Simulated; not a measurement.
## A single-molecule junction: (CH2)8 chain with amine ends, between Au (111) faces with adatoms

Aim: how well does this molecule conduct, and through which levels?

Method: DFT PBE, plane waves, PAW; relaxation of a junction, electrodes held but for their tips, in the first sound run; inputs show where later runs differ.

## (1) Starting point

The cell holds 77 atoms: 47 Au, 2 N, 8 C and 20 H. Its edges and angles: a = 8.825 Å, b = 8.825 Å, c = 28.961 Å, α = 90.0°, β = 90.0°, γ = 60.0°. Electrodes: Au (111) 3x3 face with an adatom; the apex atoms were set 14.886 Å apart; the free molecule is NCCCCCCCCN. Regions: lower lead, 28 atoms (28 Au); bridge, 30 atoms (2 N, 8 C and 20 H); upper lead, 19 atoms (19 Au). The structure is stacked along c, and the current runs across the ab planes.

## (2) Relaxation of the scattering region

The bridge and the electrodes' tips relax, while 45 atoms stay at the lead's spacing, so that the ends still repeat as a lead. A lower cutoff serves here, since only the geometry is wanted.

Contents of input.yaml:

```yaml
crystal:
  lattice:
    - [8.8246926292, 0.0, 0.0]
    - [4.4123463146, 7.6424079975, 0.0]
    - [0.0, 0.0, 28.9607197486]
  atoms:
    - { symbol: Au, position: [0.833333333, 0.833333333, 0.0] }
    - { symbol: Au, position: [0.833333333, 0.166666667, 0.0] }
    - { symbol: Au, position: [0.833333333, 0.5, 0.0] }
    - { symbol: Au, position: [0.166666667, 0.833333333, 0.0] }
    - { symbol: Au, position: [0.166666667, 0.166666667, 0.0] }
    - { symbol: Au, position: [0.166666667, 0.5, 0.0] }
    - { symbol: Au, position: [0.5, 0.833333333, 0.0] }
    - { symbol: Au, position: [0.5, 0.166666667, 0.0] }
    - { symbol: Au, position: [0.5, 0.5, 0.0] }
    - { symbol: Au, position: [0.944444444, 0.944444444, 0.082932232] }
    - { symbol: Au, position: [0.944444444, 0.277777778, 0.082932232] }
    - { symbol: Au, position: [0.944444444, 0.611111111, 0.082932232] }
    - { symbol: Au, position: [0.277777778, 0.944444444, 0.082932232] }
    - { symbol: Au, position: [0.277777778, 0.277777778, 0.082932232] }
    - { symbol: Au, position: [0.277777778, 0.611111111, 0.082932232] }
    - { symbol: Au, position: [0.611111111, 0.944444444, 0.082932232] }
    - { symbol: Au, position: [0.611111111, 0.277777778, 0.082932232] }
    - { symbol: Au, position: [0.611111111, 0.611111111, 0.082932232] }
    - { symbol: Au, position: [0.055555556, 0.055555556, 0.165864463] }
    - { symbol: Au, position: [0.055555556, 0.388888889, 0.165864463] }
    - { symbol: Au, position: [0.055555556, 0.722222222, 0.165864463] }
    - { symbol: Au, position: [0.388888889, 0.055555556, 0.165864463] }
    - { symbol: Au, position: [0.388888889, 0.388888889, 0.165864463] }
    - { symbol: Au, position: [0.388888889, 0.722222222, 0.165864463] }
    - { symbol: Au, position: [0.722222222, 0.055555556, 0.165864463] }
    - { symbol: Au, position: [0.722222222, 0.388888889, 0.165864463] }
    - { symbol: Au, position: [0.722222222, 0.722222222, 0.165864463] }
    - { symbol: Au, position: [0.5, 0.5, 0.242991439] }
    - { symbol: "N", position: [0.374518131, 0.500000223, 0.309226822] }
    - { symbol: C, position: [0.484659944, 0.499999702, 0.346784711] }
    - { symbol: C, position: [0.40565708, 0.500000329, 0.393749412] }
    - { symbol: C, position: [0.52096349, 0.499999972, 0.433209415] }
    - { symbol: C, position: [0.442348986, 0.499999637, 0.480282181] }
    - { symbol: C, position: [0.557652468, 0.500000391, 0.519717849] }
    - { symbol: C, position: [0.47903763, 0.500000426, 0.566790592] }
    - { symbol: C, position: [0.594343715, 0.500000333, 0.606250648] }
    - { symbol: C, position: [0.515340677, 0.500000571, 0.653215295] }
    - { symbol: "N", position: [0.625482205, 0.50000008, 0.690773264] }
    - { symbol: H, position: [0.252344231, 0.606443855, 0.312182623] }
    - { symbol: H, position: [0.358787061, 0.39355707, 0.312182578] }
    - { symbol: H, position: [0.49963727, 0.61546021, 0.343416663] }
    - { symbol: H, position: [0.615097153, 0.384538287, 0.343416726] }
    - { symbol: H, position: [0.274690583, 0.615501801, 0.396732584] }
    - { symbol: H, position: [0.390190686, 0.384499692, 0.396732669] }
    - { symbol: H, position: [0.536409649, 0.61548371, 0.430328962] }
    - { symbol: H, position: [0.651893348, 0.38451623, 0.430328866] }
    - { symbol: H, position: [0.426899173, 0.384520989, 0.483164788] }
    - { symbol: H, position: [0.311419911, 0.61547739, 0.483164758] }
    - { symbol: H, position: [0.573102493, 0.615478884, 0.51683521] }
    - { symbol: H, position: [0.688581461, 0.384522522, 0.516835312] }
    - { symbol: H, position: [0.463591381, 0.384516765, 0.569671061] }
    - { symbol: H, position: [0.348107769, 0.615484196, 0.569671057] }
    - { symbol: H, position: [0.725310405, 0.384499106, 0.603267491] }
    - { symbol: H, position: [0.609809658, 0.61550127, 0.603267448] }
    - { symbol: H, position: [0.384903306, 0.615461817, 0.656583263] }
    - { symbol: H, position: [0.500363624, 0.384539859, 0.656583253] }
    - { symbol: H, position: [0.641213116, 0.60644334, 0.687817582] }
    - { symbol: H, position: [0.74765617, 0.393556495, 0.687817513] }
    - { symbol: Au, position: [0.5, 0.5, 0.757008561] }
    - { symbol: Au, position: [0.277777778, 0.277777778, 0.834135537] }
    - { symbol: Au, position: [0.277777778, 0.611111111, 0.834135537] }
    - { symbol: Au, position: [0.277777778, 0.944444444, 0.834135537] }
    - { symbol: Au, position: [0.611111111, 0.277777778, 0.834135537] }
    - { symbol: Au, position: [0.611111111, 0.611111111, 0.834135537] }
    - { symbol: Au, position: [0.611111111, 0.944444444, 0.834135537] }
    - { symbol: Au, position: [0.944444444, 0.277777778, 0.834135537] }
    - { symbol: Au, position: [0.944444444, 0.611111111, 0.834135537] }
    - { symbol: Au, position: [0.944444444, 0.944444444, 0.834135537] }
    - { symbol: Au, position: [0.388888889, 0.388888889, 0.917067768] }
    - { symbol: Au, position: [0.388888889, 0.722222222, 0.917067768] }
    - { symbol: Au, position: [0.388888889, 0.055555556, 0.917067768] }
    - { symbol: Au, position: [0.722222222, 0.388888889, 0.917067768] }
    - { symbol: Au, position: [0.722222222, 0.722222222, 0.917067768] }
    - { symbol: Au, position: [0.722222222, 0.055555556, 0.917067768] }
    - { symbol: Au, position: [0.055555556, 0.388888889, 0.917067768] }
    - { symbol: Au, position: [0.055555556, 0.722222222, 0.917067768] }
    - { symbol: Au, position: [0.055555556, 0.055555556, 0.917067768] }
kpoints:
  mp_grid: { grid: [2, 2, 1] }
scf:
  occupations: { method: fermi_dirac, width: 0.1 }
hamiltonian:
  xc: pbe
relax:
  constraints:
    - { sites: [0, 1, 2, 3, 4, 5, 6, 7, 8, 9, 10, 11, 12, 13, 14, 15, 16, 17, 18, 19, 20, 21, 22, 23, 24, 25, 26, 59, 60, 61, 62, 63, 64, 65, 66, 67, 68, 69, 70, 71, 72, 73, 74, 75, 76] }
  f_tol: 0.06
  max_steps: 35
basis:
  ecutwfc: "350 eV"
```

Started as:

```bash
> dft run input.yaml --threads 16 --pin off --max-ram 32768MiB --backend cpu --events-out ev --progress --plain --runs-dir out
```

Numbers of over 12 decimals in the logs are rounded to 6 here.

The log of the run:

```text
Warning: the atoms were moved onto the symmetric positions of the space group found under crystal.symmetry.tolerance 1.0e-5 (fractional; no operation is sought that the atoms, as they stand in a round, miss by more than twice it, and no atom is moved by as much as it), and the run uses the moved positions. Before a round's move an operation carried an atom to 1.11e-5 Å from where it should land, the largest such dist [...]
Warning: basis.ecutwfc = 350 eV is below the records' recommended 420 eV, and the density's cutoff is lower with it unless basis.ecutrho_ratio is high enough to keep the records' density cutoff: compare with a run at a higher cutoff
Engine: dft, aarch64-unknown-linux-gnu
Pseudopotentials: kind: paw
Pseudopotential: Au, paw, valence charge 19, recommended cutoff 420 eV (normal), Au.paw
Pseudopotential: N, paw, valence charge 5, recommended cutoff 420 eV (normal), N.paw
Pseudopotential: C, paw, valence charge 4, recommended cutoff 420 eV (normal), C.paw
Pseudopotential: H, paw, valence charge 1, recommended cutoff 420 eV (normal), H.paw
Functional definition: PBE
  parameter kappa = 0.804
  parameter beta = 0.066725
  exchange = pbe_x(kappa = kappa, mu = beta*pi^2/3)
  correlation = pbe_c(beta = beta)
Crystal: 77 atoms, lattice volume = 1953.166 Å³
Basis set: ecut = 350 eV, 29135 PW (Γ), exchange–correlation on 108×108×360 points (8 copies of the dense FFT grid, shifted against one another)
Bands: 573, of which v1, the nominal top of the filled ones, is band 478 counted from 1 (477 counted from 0)
Symmetry: 2 space group operations
Space group: P-1 (ITA 2), of the structure as read, at distance tolerance 1.3e-4 Å
k-points: 4
Non-local potential: Au, projectors of the file, l = 0: 3, l = 1: 2, l = 2: 2, l = 3: 1
Non-local potential: N, projectors of the file, l = 0: 2, l = 1: 2, l = 2: 1
Non-local potential: C, projectors of the file, l = 0: 2, l = 1: 2, l = 2: 1
Non-local potential: H, projectors of the file, l = 0: 2, l = 1: 1
PAW form: soft (Blöchl's): semilocal exchange-correlation on the pseudo side does not see the compensation charge
PAW one-centre angular grid: Au, 590 points (default); XC on 64 Gauss nodes
PAW one-centre angular grid: N, 110 points (default); XC on 64 Gauss nodes
PAW one-centre angular grid: C, 110 points (default); XC on 64 Gauss nodes
PAW one-centre angular grid: H, 110 points (default); XC on 64 Gauss nodes
Initial density: superposition of atomic densities (neutral atoms: chi_scale 0, normalization atom), corrected by the library's trained network
Initial wavefunctions: pseudopotential atomic-orbital guess
Functional: x = pbe(κ = 0.804, μ = 0.219515), c = pbe(β = 0.066725)
SCF iter   1: F=—  HF=-621107.962557 eV  |F-HF|=—  |Δ(HF+E_count)|=         —  Δρ=3.24e-3  dr2=1.13e0  ethr=1.77e-3  ⟨swp⟩=5.5  Hψ=8252  notcnv=0  defer=216
preconditioner: auto → LDOS  [metal: Δε(μ)=0.021 eV  Ē_g=8.803 eV  σ=0.100 eV  W_gap=0.05  n_scr=472 (ndim 8)  ℏωp=20.2 eV  f_vac=0.449  D(μ)=33.84/eV (n_scr^D=202)  β→1.0]
SCF iter   2: F=—  HF=-621107.769707 eV  |F-HF|=—  |Δ(HF+E_count)|=   1.93e-1  Δρ=2.74e-3  dr2=2.30e-1  ethr=1.19e-4  ⟨swp⟩=2.0  Hψ=3907  notcnv=0  defer=267
SCF iter   3: F=—  HF=-621107.734520 eV  |F-HF|=—  |Δ(HF+E_count)|=   3.52e-2  Δρ=1.42e-3  dr2=1.10e-1  ethr=2.40e-5  ⟨swp⟩=3.0  Hψ=3984  notcnv=0  defer=246
SCF iter   4: F=—  HF=-621107.718882 eV  |F-HF|=—  |Δ(HF+E_count)|=   1.56e-2  Δρ=5.00e-4  dr2=2.45e-2  ethr=1.15e-5  ⟨swp⟩=2.0  Hψ=3186  notcnv=0  defer=246
SCF iter   5: F=—  HF=-621107.718839 eV  |F-HF|=—  |Δ(HF+E_count)|=   4.26e-5  Δρ=2.32e-4  dr2=3.48e-3  ethr=2.57e-6  ⟨swp⟩=2.0  Hψ=3182  notcnv=0  defer=246
SCF iter   6: F=—  HF=-621107.718289 eV  |F-HF|=—  |Δ(HF+E_count)|=   5.51e-4  Δρ=6.52e-5  dr2=3.53e-4  ethr=3.65e-7  ⟨swp⟩=3.0  Hψ=3637  notcnv=0  defer=247
SCF iter   7: F=-621107.718230 eV  HF=-621107.718255 eV  |F-HF|=2.52e-5  |Δ(HF+E_count)|=   3.36e-5  Δρ=2.32e-5  dr2=3.41e-5  ethr=9.42e-9  ⟨swp⟩=3.0  Hψ=7411  notcnv=0
SCF 1 converged in 7 iterations: F = -621107.718230 eV  dr2 = 3.41e-5
  greatest PAW one-centre occupation: 1.001 electrons in one spin orbital (limit 2), on the Au atom at site 60 (counted from 0), in its partial waves of l = 0
relax step   1: F+E_penalty+E_count = -621107.71822999 eV  Δ(F+E_penalty+E_count) = +0.000e0 eV  max|allowed force component| = 9.378e-1 eV/Å  Δτ_max = 0.0000 Å  (7 SCF iters, dr2 threshold 9.00e-5 eV, accepted)
Initial density: handed on by an earlier stage of this run
Initial wavefunctions: those handed on with the density
iter 1 solved again at ethr=4.19e-5 eV; its pass at ethr=3.10e-3 eV (dr2=4.00e-1 eV) is discarded
SCF iter   1: F=—  HF=-621107.879677 eV  |F-HF|=—  |Δ(HF+E_count)|=         —  Δρ=7.05e-3  dr2=4.02e-1  ethr=4.19e-5  ⟨swp⟩=2.0  Hψ=8424  notcnv=0  defer=219
preconditioner: auto → LDOS  [metal: Δε(μ)=0.020 eV  Ē_g=8.566 eV  σ=0.100 eV  W_gap=0.05  n_scr=472 (ndim 8)  ℏωp=20.2 eV  f_vac=0.450  D(μ)=32.46/eV (n_scr^D=188)  β→1.0]
SCF iter   2: F=—  HF=-621107.868952 eV  |F-HF|=—  |Δ(HF+E_count)|=   1.07e-2  Δρ=1.38e-3  dr2=5.55e-2  ethr=4.19e-5  ⟨swp⟩=3.0  Hψ=4128  notcnv=0  defer=219
SCF iter   3: F=—  HF=-621107.855926 eV  |F-HF|=—  |Δ(HF+E_count)|=   1.30e-2  Δρ=7.04e-4  dr2=1.46e-2  ethr=5.81e-6  ⟨swp⟩=3.0  Hψ=4179  notcnv=0  defer=219
SCF iter   4: F=—  HF=-621107.854343 eV  |F-HF|=—  |Δ(HF+E_count)|=   1.58e-3  Δρ=1.79e-4  dr2=8.56e-4  ethr=1.53e-6  ⟨swp⟩=2.0  Hψ=3814  notcnv=0  defer=234
SCF iter   5: F=—  HF=-621107.854109 eV  |F-HF|=—  |Δ(HF+E_count)|=   2.34e-4  Δρ=4.82e-5  dr2=1.22e-4  ethr=8.96e-8  ⟨swp⟩=3.0  Hψ=4079  notcnv=0  defer=234
SCF iter   6: F=-621107.854071 eV  HF=-621107.854091 eV  |F-HF|=2.02e-5  |Δ(HF+E_count)|=   1.75e-5  Δρ=2.02e-5  dr2=2.51e-5  ethr=5.76e-9  ⟨swp⟩=2.0  Hψ=7688  notcnv=0
SCF 2 converged in 6 iterations: F = -621107.854071 eV  dr2 = 2.51e-5
relax step   2: F+E_penalty+E_count = -621107.85407101 eV  Δ(F+E_penalty+E_count) = -1.358e-1 eV  max|allowed force component| = 9.504e-1 eV/Å  Δτ_max = 0.1927 Å  (6 SCF iters, dr2 threshold 5.50e-5 eV, accepted)
SCF iter   1: F=—  HF=-621107.950665 eV  |F-HF|=—  |Δ(HF+E_count)|=         —  Δρ=1.98e-3  dr2=3.62e-2  ethr=3.23e-5  ⟨swp⟩=3.2  Hψ=5267  notcnv=0  defer=258
preconditioner: auto → LDOS  [metal: Δε(μ)=0.017 eV  Ē_g=8.585 eV  σ=0.100 eV  W_gap=0.04  n_scr=472 (ndim 8)  ℏωp=20.2 eV  f_vac=0.449  D(μ)=32.32/eV (n_scr^D=188)  β→1.0]
SCF iter   2: F=—  HF=-621107.949040 eV  |F-HF|=—  |Δ(HF+E_count)|=   1.63e-3  Δρ=6.57e-4  dr2=1.21e-2  ethr=3.79e-6  ⟨swp⟩=3.0  Hψ=4633  notcnv=0  defer=258
[...]
atom   7  Au     0.00344510     0.01316110    -0.00084254
  atom   8  Au    -0.00344510    -0.01316110     0.00084254
  atom   9  Au     0.00000000     0.00000000     0.00000000
  atom  10  Au    -0.01528985     0.01264843    -0.24137325
  atom  11  Au    -0.10325044     0.05896980    -0.13470764
  atom  12  Au    -0.02455516     0.00861585    -0.23721342
  atom  13  Au    -0.00990292    -0.09161460    -0.18060163
  atom  14  Au     0.07192471     0.05400298    -0.18670601
  atom  15  Au     0.01664440    -0.00733073    -0.30131717
  atom  16  Au     0.02561195    -0.02229140    -0.23049892
  atom  17  Au     0.00842378     0.00054849    -0.34296159
  atom  18  Au     0.00583604    -0.00094655    -0.36135125
  atom  19  Au     0.01503783    -0.03153353     0.13500038
  atom  20  Au     0.04041505    -0.00215084     0.14284245
  atom  21  Au    -0.08956959     0.05207522     0.18035613
  atom  22  Au    -0.00913355     0.01049389     0.16767226
  atom  23  Au    -0.44417475    -0.24754748    -0.03420796
  atom  24  Au     0.03191369     0.37237313     0.12431443
  atom  25  Au    -0.00420822    -0.09777956     0.18582080
  atom  26  Au     0.37820503    -0.14593122     0.14071745
  atom  27  Au     0.07893062     0.05023446     0.18149063
  atom  28  Au     0.00025809     0.00928472    -0.00869691
  atom  29  N      0.01702552     0.02649649     0.04277733
  atom  30  C      0.01107409    -0.00635372    -0.01047816
  atom  31  C     -0.01775623     0.01130253     0.00588572
  atom  32  C     -0.00363609     0.00401570    -0.01374431
  atom  33  C     -0.00015493     0.00524467    -0.00386721
  atom  34  C      0.00015493    -0.00524467     0.00386721
  atom  35  C      0.00363609    -0.00401570     0.01374431
  atom  36  C      0.01775623    -0.01130253    -0.00588572
  atom  37  C     -0.01107409     0.00635372     0.01047816
  atom  38  N     -0.01702552    -0.02649649    -0.04277733
  atom  39  H      0.00671559    -0.00573403    -0.01232306
  atom  40  H     -0.00260758    -0.00370859     0.01037097
[...]
atom  66  Au     0.08956959    -0.05207522    -0.18035613
  atom  67  Au    -0.04041505     0.00215084    -0.14284245
  atom  68  Au    -0.01503783     0.03153353    -0.13500038
  atom  69  Au    -0.00583604     0.00094655     0.36135125
  atom  70  Au    -0.00842378    -0.00054849     0.34296159
  atom  71  Au    -0.02561195     0.02229140     0.23049892
  atom  72  Au    -0.01664440     0.00733073     0.30131717
  atom  73  Au    -0.07192471    -0.05400298     0.18670601
  atom  74  Au     0.00990292     0.09161460     0.18060163
  atom  75  Au     0.02455516    -0.00861585     0.23721342
  atom  76  Au     0.10325044    -0.05896980     0.13470764
  atom  77  Au     0.01528985    -0.01264843     0.24137325
  max |Σ_I F_I| component: 2.78e-17 eV/Å
--- Relaxed structure (5 steps of the walk, 5 accepted, 0 SCFs on fresh bases) ---
  F+E_penalty+E_count = -621107.96382684 eV   max|allowed force component| = 4.278e-2 eV/Å
  atoms:
    - { symbol: Au, position: [0.833333333, 0.833333, -2.883696206530929e-17] }
    - { symbol: Au, position: [0.833333333, 0.166667, -2.883696206530929e-17] }
    - { symbol: Au, position: [0.833333, 0.500000, -2.883696206530929e-17] }
    - { symbol: Au, position: [0.166666667, 0.833333, -2.883696206530929e-17] }
    - { symbol: Au, position: [0.166667, 0.166667, -2.883696206530929e-17] }
    - { symbol: Au, position: [0.166667, 0.500000, -2.883696206530929e-17] }
    - { symbol: Au, position: [0.5, 0.833333, -2.883696206530929e-17] }
    - { symbol: Au, position: [0.500000, 0.166667, -2.883696206530929e-17] }
    - { symbol: Au, position: [0.5, 0.500000, -2.883696206530929e-17] }
    - { symbol: Au, position: [0.944444444, 0.944444, 0.082932] }
    - { symbol: Au, position: [0.944444, 0.277777778, 0.082932] }
    - { symbol: Au, position: [0.944444, 0.611111111, 0.082932] }
    - { symbol: Au, position: [0.277778, 0.944444, 0.082932] }
    - { symbol: Au, position: [0.277778, 0.277777778, 0.082932] }
    - { symbol: Au, position: [0.277778, 0.611111111, 0.082932] }
    - { symbol: Au, position: [0.611111, 0.944444, 0.082932] }
    - { symbol: Au, position: [0.611111111, 0.277777778, 0.082932] }
    - { symbol: Au, position: [0.611111, 0.611111111, 0.082932] }
    - { symbol: Au, position: [0.055556, 0.055556, 0.165864] }
    - { symbol: Au, position: [0.055556, 0.388889, 0.165864] }
    - { symbol: Au, position: [0.055556, 0.722222222, 0.165864] }
    - { symbol: Au, position: [0.388889, 0.055556, 0.165864] }
    - { symbol: Au, position: [0.388889, 0.388889, 0.165864] }
    - { symbol: Au, position: [0.388888889, 0.722222222, 0.165864] }
    - { symbol: Au, position: [0.722222, 0.055556, 0.165864] }
    - { symbol: Au, position: [0.722222, 0.388889, 0.165864] }
    - { symbol: Au, position: [0.722222, 0.722222222, 0.165864] }
    - { symbol: Au, position: [0.515098, 0.488921, 0.239547] }
    - { symbol: N, position: [0.378451, 0.511281, 0.306071] }
    - { symbol: C, position: [0.480110, 0.507378, 0.346881] }
    - { symbol: C, position: [0.399227, 0.506919, 0.393207] }
    - { symbol: C, position: [0.514431, 0.503068, 0.432945] }
    - { symbol: C, position: [0.441876, 0.500863, 0.480440] }
    - { symbol: C, position: [0.558124, 0.499137, 0.519560] }
    - { symbol: C, position: [0.485569, 0.496932, 0.567055] }
    - { symbol: C, position: [0.600773, 0.493081, 0.606793] }
    - { symbol: C, position: [0.519890, 0.492622, 0.653119] }
    - { symbol: N, position: [0.621549, 0.488719, 0.693929] }
    - { symbol: H, position: [0.259484, 0.623845, 0.304786] }
    - { symbol: H, position: [0.354381, 0.409255, 0.306168] }
    - { symbol: H, position: [0.499553, 0.620974, 0.344352] }
    - { symbol: H, position: [0.610702, 0.390446, 0.343763] }
    - { symbol: H, position: [0.267719, 0.623740, 0.396108] }
    - { symbol: H, position: [0.380814, 0.392190, 0.395312] }
    - { symbol: H, position: [0.532699, 0.617776, 0.430254] }
    - { symbol: H, position: [0.646234, 0.387203, 0.429268] }
    - { symbol: H, position: [0.425081, 0.385310, 0.483421] }
    - { symbol: H, position: [0.309720, 0.616093, 0.484175] }
    - { symbol: H, position: [0.574919, 0.614690, 0.516579] }
    - { symbol: H, position: [0.690280, 0.383907, 0.515825] }
    - { symbol: H, position: [0.467301, 0.382224, 0.569746] }
    - { symbol: H, position: [0.353766, 0.612797, 0.570732] }
    - { symbol: H, position: [0.732281, 0.376260, 0.603892] }
    - { symbol: H, position: [0.619186, 0.607810, 0.604688] }
    - { symbol: H, position: [0.389298, 0.609554, 0.656237] }
    - { symbol: H, position: [0.500447, 0.379026, 0.655648] }
    - { symbol: H, position: [0.645619, 0.590745, 0.693832] }
    - { symbol: H, position: [0.740516, 0.376155, 0.695214] }
    - { symbol: Au, position: [0.484902, 0.511079, 0.760453] }
    - { symbol: Au, position: [0.277778, 0.277777778, 0.834136] }
    - { symbol: Au, position: [0.277778, 0.611111111, 0.834136] }
    - { symbol: Au, position: [0.277778, 0.944444, 0.834136] }
    - { symbol: Au, position: [0.611111111, 0.277777778, 0.834136] }
    - { symbol: Au, position: [0.611111, 0.611111111, 0.834136] }
    - { symbol: Au, position: [0.611111, 0.944444, 0.834136] }
    - { symbol: Au, position: [0.944444, 0.277777778, 0.834136] }
    - { symbol: Au, position: [0.944444, 0.611111111, 0.834136] }
    - { symbol: Au, position: [0.944444444, 0.944444, 0.834136] }
    - { symbol: Au, position: [0.388889, 0.388889, 0.917067768] }
    - { symbol: Au, position: [0.388888889, 0.722222222, 0.917067768] }
    - { symbol: Au, position: [0.388889, 0.055556, 0.917067768] }
    - { symbol: Au, position: [0.722222, 0.388889, 0.917067768] }
    - { symbol: Au, position: [0.722222, 0.722222222, 0.917067768] }
    - { symbol: Au, position: [0.722222, 0.055556, 0.917067768] }
    - { symbol: Au, position: [0.055556, 0.388889, 0.917067768] }
    - { symbol: Au, position: [0.055556, 0.722222222, 0.917067768] }
    - { symbol: Au, position: [0.055556, 0.055556, 0.917067768] }
[key lines of the parts left out:]
SCF converged after 7 iterations
Free energy (F): -621107.963827 eV
Fermi energy:    7.200019 eV
```

It took 2.3 min on 16 threads of Arm Neoverse V2, shared host; peak memory 12 GiB; 29 min of CPU time.

This run has no spin polarisation although its electron count is odd.

(Part 1 of 3 ends here.)

[Logs are printed without paths, hosts, clocks, repeated set-up lines and the standing remarks that a program may print on its own settings, such as how far it seeks lower states.]

[Hosts, paths, dates, database ids (printed as entryN), source tags and the programs' standing remarks are cut or masked in the printed files.]
